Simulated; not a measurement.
# InBi (model cell, started as layered BN type), mode at q = (0, -0.5, 0) of 16.4i cm⁻¹, pattern of space group no. 57: energy from the parent against largest atomic shift, fitted and tested on a withheld row

System: InBi (model cell, started as layered BN type), mode at q = (0, -0.5, 0) of 16.4i cm⁻¹, pattern of space group no. 57, 4 In and 4 Bi in the cell. Cell as run: a = 5.130, b = 6.145, c = 8.886 Å, angles 90.0, 90.0, 90.0°, 8 atoms. From the study “InBi (model cell, started as layered BN type): following an unstable mode”.

Method: DFT LDA, scalar-relativistic, plane waves, PAW. Settings shared by all rows: cutoff 420 eV, Methfessel-Paxton occupations, smearing width 0.15 eV. How so shallow a well moves with the k mesh was not tested. Each path keeps the symmetry of its pattern, so a lower phase may lie along a pattern not tried. The volume moved by more than a tenth on the k mesh of the start, so the energy gain is rough. Spin-orbit coupling is left out, which can matter for the heavy elements here. A phonon run warned that its eigensolver left some bands unconverged in a pass. The starting cell was built on a prototype and not taken from a measurement, so the phase need not exist.

The table, with one value held back:

| largest atomic shift (Å) | energy from the parent (meV/atom) |
| --- | --- |
| 0 | 0.00 |
| 0.04 | -0.02 |
| 0.08 | -0.08 |
| 0.14 | -0.19 |
| 0.22 | -0.03 |
| 0.32 | ? |
| 0.45 | 10.51 |

Choose a law, fit it, and give the withheld energy from the parent (largest atomic shift = 0.32 Å).

**Law.** Measured from the parent, where it is zero, the energy is expanded in even powers of the amplitude, as for a mode whose two signs are alike. In symbols, E = c2 u² + c4 u⁴ + c6 u⁶, with energy from the parent in meV/atom.

**Fit.** Least squares on 5 rows gives c2 = -15.3709, c4 = 295.831 and c6 = 179.639.

| largest atomic shift (Å) | computed | fit | computed − fit |
| --- | --- | --- | --- |
| 0.04 | -0.02 | -0.024 | 0.004 |
| 0.08 | -0.08 | -0.086 | 0.006 |
| 0.14 | -0.19 | -0.186 | -0.004 |
| 0.22 | -0.03 | -0.031 | 0.001 |
| 0.45 | 10.51 | 10.510 | 0.000 |

The quadratic term is negative, so the parent is unstable along this mode; the fit's minimum lies at u = 0.159 Å, 0.197 meV/atom down.

**Prediction.** At largest atomic shift = 0.32 Å the law predicts 1.721 meV/atom. The computed value is 1.36 meV/atom, 0.361 below the prediction. The row lies between fitted rows, so this is an interpolation. The miss is 98 times the rms residual of the fit, 0.004.

So the prediction fails: the law follows the fitted rows but not this one.

Measured cost of this study's runs, whether or not they are used above (LDA, InBi, cutoff 420 eV), all on 4 threads of Arm Neoverse V2, shared host:

| run | atoms | k-mesh | q-mesh | runs | wall time |
| --- | --- | --- | --- | --- | --- |
| SCF | 4 | 6×6×4 | – | 1 | 2.1 s |
| cell relaxation | 4 | 9×9×6 | – | 1 | 26 s |
| cell relaxation | 4 | 10×10×6 | – | 1 | 16 s |
| DFPT phonons | 4 | 10×10×6 | – | 1 | 100 s |
| DFPT phonons | 4 | 10×10×6 | 2×2×1 | 1 | 3.6 min |
| SCF | 8 | 6×6×4 | – | 7 | 9.8 to 17 s each |

[Hosts, paths, dates, database ids (printed as entryN), source tags and the programs' standing remarks are cut or masked in the printed files.]
